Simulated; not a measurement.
Entries from a set of simulations; values are calculated unless marked as measured.

```xyz
8
Lattice="4.855 0.000 0.000 0.000 3.090 5.411 0.000 -3.090 5.411" Properties=species:S:1:pos:R:3 pbc="T T T" subject="Mg6TaZn: relaxing a made-up structure" method="DFT, PBE, plane-wave PAW, files of the set soft_1, scalar-relativistic, no spin, cell and ions relaxed at zero pressure; PAW set soft_1 (and 1 further level or step)" program="unnamed code" settings_of_one_run="cutoff 420 eV, 5×5×5 k-mesh, Fermi-Dirac occupations, smearing width 0.05 eV, PAW set soft 1" cost="2 runs, 47 s in all on 4 threads of Arm Neoverse V2, shared host (the runs of this entry)" notes="Bands cross the Fermi level, so it is a metal or semimetal at this level. The electron count is odd, which forces that without spin polarisation or a larger cell. Spin-orbit coupling is left out, which can matter for elements this heavy. The runs have no spin, and magnetism wasn’t tested." space_group_relaxed="Amm2" conventional_cell="a = 4.855, b = 6.180, c = 10.822 Å; α = 90.0°, β = 90.0°, γ = 90.0°" volume_per_atom="20.29 Å³ (guess 20.89)"
Ta    2.428    0.000    7.297
Zn    0.000    0.000    8.813
Mg    2.428    0.000    1.821
Mg    2.428    1.578    4.534
Mg    2.428   -1.578    4.534
Mg    0.000    0.000    3.582
Mg    0.000    1.493    6.345
Mg    0.000   -1.493    6.345
```

[Logs are printed without paths, hosts, clocks, repeated set-up lines and the standing remarks that a program may print on its own settings, such as how far it seeks lower states.]

[Hosts, paths, dates, database ids (printed as entryN), source tags and the programs' standing remarks are cut or masked in the printed files.]
